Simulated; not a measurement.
Records of electronic-structure calculations. Some values are withheld and marked by numbers in brackets.

```
! title: How Al(111) screens a field
! method: plane-wave DFT, r2SCAN, built-in PAW (and 1 further level or step)
! program: unnamed code
! settings of one run: cutoff 500 eV, 24×24×1 k-mesh, smearing width 0.1 eV, metal Al, face 111, 5 layers
! cost: 10 runs, 2.5 min in all on 2 threads of Intel Xeon Platinum 8488C (Sapphire Rapids), shared host (the runs of this entry)
! notes: The program’s warnings: xc potential rough in thin density. The atoms are held at bulk positions with the tabulated experimental lattice constant.
! work function: 4.16 eV
! image plane, upper face: [1]
! induced electrons on the upper face over ε₀E: -1.01
! equivalent conductor thickness p/(ε₀AE): 12.8 Å
! inner field over outer field: -9.0e-4
CELL_PARAMETERS angstrom
2.86378 0.00000 0.00000
1.43189 2.48011 0.00000
0.00000 0.00000 27.35307
ATOMIC_POSITIONS crystal
Al 0.66667 0.66667 0.32903
Al 0.00000 0.00000 0.41452
Al 0.33333 0.33333 0.50000
Al 0.66667 0.66667 0.58548
Al 0.00000 0.00000 0.67097
```

Q: Give the missing entries.

[1] image plane, upper face (Al(111)): 1.69 Å. The induced charge has its centre 1.69 Å outside the outermost atoms; this is the plane from which a capacitor's gap or an image potential counts.

[Logs are printed without paths, hosts, clocks, repeated set-up lines and the standing remarks that a program may print on its own settings, such as how far it seeks lower states.]

[Hosts, paths, dates, database ids (printed as entryN), source tags and the programs' standing remarks are cut or masked in the printed files.]

[Maps of the electrostatic potential energy from the program leave out the sawtooth potential of an applied field or a dipole correction, so their vacuum need not be flat; planar profiles and work functions include it.]
